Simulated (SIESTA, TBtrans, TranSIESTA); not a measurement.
# Transport through 7 atomic layers of ZnS(001), S-terminated, between Pd(100) leads (relaxed at zero bias, lead layers held)

Which level of theory is enough for the transmission of 7 atomic layers of ZnS(001), S-terminated, between Pd(100) leads (relaxed at zero bias, lead layers held)? The current runs along the third cell vector; the first and last atoms are layers of the leads.

Calculated with SIESTA 5.4.2, TranSIESTA 5.4.2 and TBtrans 5.4.2; PBE, numerical atomic orbitals (DZP), PseudoDojo norm-conserving files converted to PSML; other levels are named step by step, in the first sound run; inputs show where later runs differ.

Most raw output is cut from this account.

In doubt: a PseudoDojo file used here is known to give poor structures and forces, which bears on pressures, cells, forces and phonons.

## Step 1: Starting point

The cell holds 33 atoms: 26 Pd, 4 S and 3 Zn. Cell: a = 3.940 Å, b = 3.940 Å, c = 34.793 Å, α = 90.0°, β = 90.0°, γ = 90.0°. Regions: left electrode layer, 8 atoms (8 Pd); scattering region, 17 atoms (10 Pd, 4 S and 3 Zn); right electrode layer, 8 atoms (8 Pd). The structure's axis is c.

## Step 2: Relaxation with the leads held

The cell was put together by a script, and a conductance hangs on how the channel binds, so the channel relaxes first, in a cell of fixed length. The input lists the atoms that are held; the electrode layers are among them, since they must match the electrode run.

The input, RELAX.fdf:

```
SystemLabel RELAX
NumberOfAtoms 33
NumberOfSpecies 3
%block ChemicalSpeciesLabel
  1 46 Pd
  2 16 S
  3 30 Zn
%endblock ChemicalSpeciesLabel
LatticeConstant 1.0 Ang
%block LatticeVectors
  3.940000 0.000000 0.000000
  0.000000 3.940000 0.000000
  0.000000 0.000000 34.793227
%endblock LatticeVectors
AtomicCoordinatesFormat Ang
%block AtomicCoordinatesAndAtomicSpecies
  0.000000 0.000000 0.985000 1
  1.970000 1.970000 0.985000 1
  1.970000 0.000000 2.955000 1
  0.000000 1.970000 2.955000 1
  0.000000 0.000000 4.925000 1
  1.970000 1.970000 4.925000 1
  1.970000 0.000000 6.895000 1
  0.000000 1.970000 6.895000 1
  0.000000 0.000000 8.865000 1
  1.970000 1.970000 8.865000 1
  1.970000 0.000000 10.835000 1
  0.000000 1.970000 10.835000 1
  0.000000 0.000000 12.406464 2
  1.970000 0.000000 13.741514 3
  1.970000 1.970000 15.076564 2
  0.000000 1.970000 16.411613 3
  0.000000 0.000000 17.746663 2
  1.970000 0.000000 19.081713 3
  1.970000 1.970000 20.416762 2
  1.970000 0.000000 21.988227 1
  0.000000 1.970000 21.988227 1
  0.000000 0.000000 23.958227 1
  1.970000 1.970000 23.958227 1
  1.970000 0.000000 25.928227 1
  0.000000 1.970000 25.928227 1
  0.000000 0.000000 27.898227 1
  1.970000 1.970000 27.898227 1
  1.970000 0.000000 29.868227 1
  0.000000 1.970000 29.868227 1
  0.000000 0.000000 31.838227 1
  1.970000 1.970000 31.838227 1
  1.970000 0.000000 33.808227 1
  0.000000 1.970000 33.808227 1
%endblock AtomicCoordinatesAndAtomicSpecies
XC.Functional GGA
XC.Authors PBE
PAO.BasisSize DZP
PAO.EnergyShift 0.01 Ry
PAO.SplitNorm 0.15
Mesh.Cutoff 250 Ry
ElectronicTemperature 800 K
Spin non-polarized
MaxSCFIterations 70
SCF.MustConverge true
SCF.DM.Tolerance 0.001
SCF.H.Tolerance 0.01 eV
SCF.Mixer.Method Pulay
SCF.Mixer.Weight 0.05
SCF.Mixer.History 10
WriteMullikenPop 1
%block kgrid.MonkhorstPack
  5 0 0 0.0
  0 5 0 0.0
  0 0 1 0.0
%endblock kgrid.MonkhorstPack
Diag.ParallelOverK true
MD.TypeOfRun Broyden
MD.Steps 16
MD.MaxForceTol 0.08 eV/Ang
MD.MaxDispl 0.15 Ang
Geometry.Must.Converge false
WriteForces true
WriteMDXmol true
%block Geometry.Constraints
  atom [1 -- 8]
  atom [26 -- 33]
%endblock Geometry.Constraints
```

Command:

```
> OMP_NUM_THREADS=1 mpirun -n 4 siesta RELAX.fdf > relax.out
```

The job ended after 8.4 min (4 MPI ranks of Arm Neoverse V1, shared host; peak memory 1.3 GiB).

Step by step:

```
step  energy less that of the first step (eV)
   1                                   0.0000
   2                                  -0.0431
   3                                  -0.1307
   4                                  -0.1417
   5                                  -0.1471
```

The atoms that moved most (Å):

```
atom     dx     dy      dz  length
Pd12  0.000  0.000   0.119   0.119
Pd21  0.000  0.000  -0.119   0.119
Pd20  0.000  0.000   0.035   0.035
Pd11  0.000  0.000  -0.035   0.035
 Pd9  0.000  0.000   0.033   0.033
Pd22  0.000  0.000   0.032   0.032
Pd23  0.000  0.000  -0.031   0.031
Pd10  0.000  0.000  -0.029   0.029
```

Final coordinates:

```xyz
33
Lattice="3.9400 0.0000 0.0000 0.0000 3.9400 0.0000 0.0000 0.0000 34.7932" Properties=species:S:1:pos:R:3 pbc="T T T"
Pd    0.0000    0.0000    0.9850
Pd    1.9700    1.9700    0.9850
Pd    1.9700    0.0000    2.9550
Pd    0.0000    1.9700    2.9550
Pd    0.0000    0.0000    4.9250
Pd    1.9700    1.9700    4.9250
Pd    1.9700    0.0000    6.8950
Pd    0.0000    1.9700    6.8950
Pd    0.0000    0.0000    8.8978
Pd    1.9700    1.9700    8.8361
Pd    1.9700    0.0000   10.7999
Pd    0.0000    1.9700   10.9544
S     0.0000    0.0000   12.3818
Zn    1.9700    0.0000   13.7560
S     1.9700    1.9700   15.0808
Zn    0.0000    1.9700   16.4109
S     0.0000    0.0000   17.7418
Zn    1.9700    0.0000   19.0656
S     1.9700    1.9700   20.4423
Pd    1.9700    0.0000   22.0236
Pd    0.0000    1.9700   21.8695
Pd    0.0000    0.0000   23.9900
Pd    1.9700    1.9700   23.9277
Pd    1.9700    0.0000   25.9247
Pd    0.0000    1.9700   25.9314
Pd    0.0000    0.0000   27.8982
Pd    1.9700    1.9700   27.8982
Pd    1.9700    0.0000   29.8682
Pd    0.0000    1.9700   29.8682
Pd    0.0000    0.0000   31.8382
Pd    1.9700    1.9700   31.8382
Pd    1.9700    0.0000   33.8082
Pd    0.0000    1.9700   33.8082
```

This step gave:

```
free energy                            : -114094.9069 eV
Fermi energy                           : -4.622 eV
orbitals                               : 603
largest force component on a free atom : 0.06026 eV/Å
geometry steps                         : 6
```

The path lists 5 of the run's 6 geometries; the energy of the last one is missing from the table. From the first geometry to the last the energy changes by -0.149 eV.

## Step 3: The electrode

This step: PBE, numerical atomic orbitals (DZP), PseudoDojo norm-conserving files converted to PSML; periodic bulk run (SIESTA 5.4.2).

System of this step: principal layer of the lead. The structure is cubic, space group Fm-3m (No. 225). The conventional cell has a = 3.940 Å, b = 3.940 Å, c = 3.940 Å, α = 90.00°, β = 90.00°, γ = 90.00°. Nearest to Pd lie 12 Pd at 2.79 Å.

The half-infinite leads enter through self-energies, which come from the Hamiltonian of one bulk principal layer. This run also gives the lead's Fermi level, to which the junction is matched.

The input, ELEC.fdf:

```
SystemLabel ELEC
NumberOfAtoms 8
NumberOfSpecies 3
%block ChemicalSpeciesLabel
  1 46 Pd
  2 16 S
  3 30 Zn
%endblock ChemicalSpeciesLabel
LatticeConstant 1.0 Ang
%block LatticeVectors
  3.940000 0.000000 0.000000
  0.000000 3.940000 0.000000
  0.000000 0.000000 7.880000
%endblock LatticeVectors
AtomicCoordinatesFormat Ang
%block AtomicCoordinatesAndAtomicSpecies
  0.000000 0.000000 0.985000 1
  1.970000 1.970000 0.985000 1
  1.970000 0.000000 2.955000 1
  0.000000 1.970000 2.955000 1
  0.000000 0.000000 4.925000 1
  1.970000 1.970000 4.925000 1
  1.970000 0.000000 6.895000 1
  0.000000 1.970000 6.895000 1
%endblock AtomicCoordinatesAndAtomicSpecies
XC.Functional GGA
XC.Authors PBE
PAO.BasisSize DZP
PAO.EnergyShift 0.01 Ry
PAO.SplitNorm 0.15
Mesh.Cutoff 300 Ry
ElectronicTemperature 300 K
Spin non-polarized
MaxSCFIterations 200
SCF.MustConverge true
SCF.DM.Tolerance 0.0001
SCF.H.Tolerance 0.001 eV
SCF.Mixer.Method Pulay
SCF.Mixer.Weight 0.05
SCF.Mixer.History 10
WriteMullikenPop 1
%block kgrid.MonkhorstPack
  8 0 0 0.0
  0 8 0 0.0
  0 0 12 0.0
%endblock kgrid.MonkhorstPack
Diag.ParallelOverK true
TS.HS.Save true
TS.DE.Save true
```

Command:

```
> OMP_NUM_THREADS=1 mpirun -n 4 siesta ELEC.fdf > dzp.lead.out
```

Wall time 31 s (4 MPI ranks); peak memory 0.88 GiB.

This step gave:

* free energy: -29486.8948 eV
* Fermi energy: -5.536 eV
* orbitals: 152
* largest coupling past the next principal layer: 0 eV

SIESTA lists orbital radii in bohr. The longest on the lead's atoms, 7.50 bohr, is 3.97 Å, so two such orbitals overlap up to 7.94 Å; the nearest atoms of layers two apart are 10.05 Å apart. The projectors of the pseudopotentials let the Hamiltonian reach a little farther than the overlap.

A principal layer may touch only the next one. The stored Hamiltonian has no element past the next layer.

## Step 4: The junction at zero bias

This step: PBE, numerical atomic orbitals (DZP), PseudoDojo norm-conserving files converted to PSML; open system by non-equilibrium Green functions (TranSIESTA 5.4.2).

System of this step: 7 atomic layers of ZnS(001), S-terminated, between Pd(100) leads as built, then relaxed. The cell holds 33 atoms: 26 Pd, 4 S and 3 Zn. Its edges and angles: a = 3.940 Å, b = 3.940 Å, c = 34.793 Å, α = 90.0°, β = 90.0°, γ = 90.0°. Regions: left electrode layer, 8 atoms (8 Pd); scattering region, 17 atoms (10 Pd, 4 S and 3 Zn); right electrode layer, 8 atoms (8 Pd). The structure's axis is c.

The scattering region is made self-consistent with the leads attached; the density comes from a contour in the complex plane, and the charge is free to flow in or out.

The input, DEV.fdf:

```
SystemLabel DEV
NumberOfAtoms 33
NumberOfSpecies 3
%block ChemicalSpeciesLabel
  1 46 Pd
  2 16 S
  3 30 Zn
%endblock ChemicalSpeciesLabel
LatticeConstant 1.0 Ang
%block LatticeVectors
  3.940000 0.000000 0.000000
  0.000000 3.940000 0.000000
  0.000000 0.000000 34.793227
%endblock LatticeVectors
AtomicCoordinatesFormat Ang
%block AtomicCoordinatesAndAtomicSpecies
  0.000000 0.000000 0.985000 1
  1.970000 1.970000 0.985000 1
  1.970000 0.000000 2.955000 1
  0.000000 1.970000 2.955000 1
  0.000000 0.000000 4.925000 1
  1.970000 1.970000 4.925000 1
  1.970000 0.000000 6.895000 1
  0.000000 1.970000 6.895000 1
  0.000000 0.000000 8.897796 1
  1.970000 1.970000 8.836111 1
  1.970000 0.000000 10.799872 1
  0.000000 1.970000 10.954441 1
  0.000000 -0.000000 12.381833 2
  1.970000 0.000000 13.756028 3
  1.970000 1.970000 15.080767 2
  0.000000 1.970000 16.410933 3
  -0.000000 -0.000000 17.741808 2
  1.970000 -0.000000 19.065618 3
  1.970000 1.970000 20.442337 2
  1.970000 0.000000 22.023589 1
  -0.000000 1.970000 21.869547 1
  -0.000000 -0.000000 23.990026 1
  1.970000 1.970000 23.927693 1
  1.970000 -0.000000 25.924691 1
  0.000000 1.970000 25.931443 1
  0.000000 0.000000 27.898227 1
  1.970000 1.970000 27.898227 1
  1.970000 0.000000 29.868227 1
  0.000000 1.970000 29.868227 1
  0.000000 0.000000 31.838227 1
  1.970000 1.970000 31.838227 1
  1.970000 0.000000 33.808227 1
  0.000000 1.970000 33.808227 1
%endblock AtomicCoordinatesAndAtomicSpecies
XC.Functional GGA
XC.Authors PBE
PAO.BasisSize DZP
PAO.EnergyShift 0.01 Ry
PAO.SplitNorm 0.15
Mesh.Cutoff 300 Ry
ElectronicTemperature 300 K
Spin non-polarized
MaxSCFIterations 200
SCF.MustConverge true
SCF.DM.Tolerance 0.002
SCF.H.Tolerance 0.03 eV
TS.SCF.DM.Tolerance 0.0001
TS.SCF.H.Tolerance 2.205e-04 Ry
SCF.Mixer.Method Pulay
SCF.Mixer.Weight 0.05
SCF.Mixer.History 10
WriteMullikenPop 1
%block kgrid.MonkhorstPack
  8 0 0 0.0
  0 8 0 0.0
  0 0 2 0.0
%endblock kgrid.MonkhorstPack
%block TS.Elecs
  Left
  Right
%endblock TS.Elecs
%block TS.Elec.Left
  HS ELEC.TSHS
  DM-init bulk
  chemical-potential Left
  semi-inf-direction -A3
  electrode-position 1
  bulk true
  Eta 0.0001 eV
  Out-of-core true
  tbt.Out-of-core false
%endblock TS.Elec.Left
%block TS.Elec.Right
  HS ELEC.TSHS
  DM-init bulk
  chemical-potential Right
  semi-inf-direction +A3
  electrode-position end -1
  bulk true
  Eta 0.0001 eV
  Out-of-core true
  tbt.Out-of-core false
%endblock TS.Elec.Right
%block TS.ChemPots
  Left
  Right
%endblock TS.ChemPots
%block TS.ChemPot.Left
  mu V/2
  contour.eq
    begin
      C-Left
      T-Left
    end
%endblock TS.ChemPot.Left
%block TS.Contour.C-Left
  part circle
  from -150.0 eV + V/2 to -10 kT + V/2
  points 40
  method g-legendre
%endblock TS.Contour.C-Left
%block TS.Contour.T-Left
  part tail
  from prev to inf
  points 10
  method g-fermi
%endblock TS.Contour.T-Left
%block TS.ChemPot.Right
  mu -V/2
  contour.eq
    begin
      C-Right
      T-Right
    end
%endblock TS.ChemPot.Right
%block TS.Contour.C-Right
  part circle
  from -150.0 eV - V/2 to -10 kT - V/2
  points 40
  method g-legendre
%endblock TS.Contour.C-Right
%block TS.Contour.T-Right
  part tail
  from prev to inf
  points 10
  method g-fermi
%endblock TS.Contour.T-Right
TS.Elecs.Neglect.Principal true
TS.Contours.Eq.Pole 2.5 eV
%block TS.Contours.nEq
  neq
%endblock TS.Contours.nEq
%block TS.Contour.nEq.neq
  part line
  from -|V|/2 - 5 kT to |V|/2 + 5 kT
  delta 0.02 eV
  method mid-rule
%endblock TS.Contour.nEq.neq
Diag.ParallelOverK true
SaveElectrostaticPotential true
DM.UseSaveDM true
SolutionMethod transiesta
TS.Voltage 0 eV
TS.SCF.dQ.Converge false
TS.Contours.nEq.Eta 0.005 eV
```

Command:

```
> OMP_NUM_THREADS=1 mpirun -n 4 siesta DEV.fdf > dzp.scf0.out
```

Elapsed: 18 min, on 4 MPI ranks; peak memory 1.5 GiB.

The run finished; it serves as a test, and its numbers are not taken as the result.

The cycle met its tolerances with 265 electrons missing, so this case is not a sound solution and its transmission is not used. The charge balance is the check that shows it.

## Step 5: The junction at zero bias, case periodic cell

This step: PBE, numerical atomic orbitals (DZP), PseudoDojo norm-conserving files converted to PSML; periodic run of the junction (SIESTA 5.4.2).

Changed here: periodic cell. A periodic run needs no contour and no self-energies in its cycle; at zero bias it agrees with the open one where the leads screen well.

DEV.fdf, as its differences from that of step 4:

```diff
@@ -60,6 +60,4 @@
 SCF.MustConverge true
-SCF.DM.Tolerance 0.002
-SCF.H.Tolerance 0.03 eV
-TS.SCF.DM.Tolerance 0.0001
-TS.SCF.H.Tolerance 2.205e-04 Ry
+SCF.DM.Tolerance 0.0001
+SCF.H.Tolerance 0.001 eV
 SCF.Mixer.Method Pulay
@@ -157,5 +155,3 @@
 DM.UseSaveDM true
-SolutionMethod transiesta
-TS.Voltage 0 eV
-TS.SCF.dQ.Converge false
-TS.Contours.nEq.Eta 0.005 eV
+SolutionMethod diagon
+TS.HS.Save true
```

Command:

```
> OMP_NUM_THREADS=1 mpirun -n 4 siesta DEV.fdf > periodic.scf0.out
```

The job ended after 14 min (4 MPI ranks; peak memory 1.5 GiB).

Counted from each run's Fermi level, the end layer's on-site energies lie 0.0061 eV from those of the bulk electrode, a small step on average.

(Continued in part 2 of 3.)

[Logs are printed without paths, hosts, clocks, repeated set-up lines and the standing remarks that a program may print on its own settings, such as how far it seeks lower states.]

[Hosts, paths, dates, database ids (printed as entryN), source tags and the programs' standing remarks are cut or masked in the printed files.]
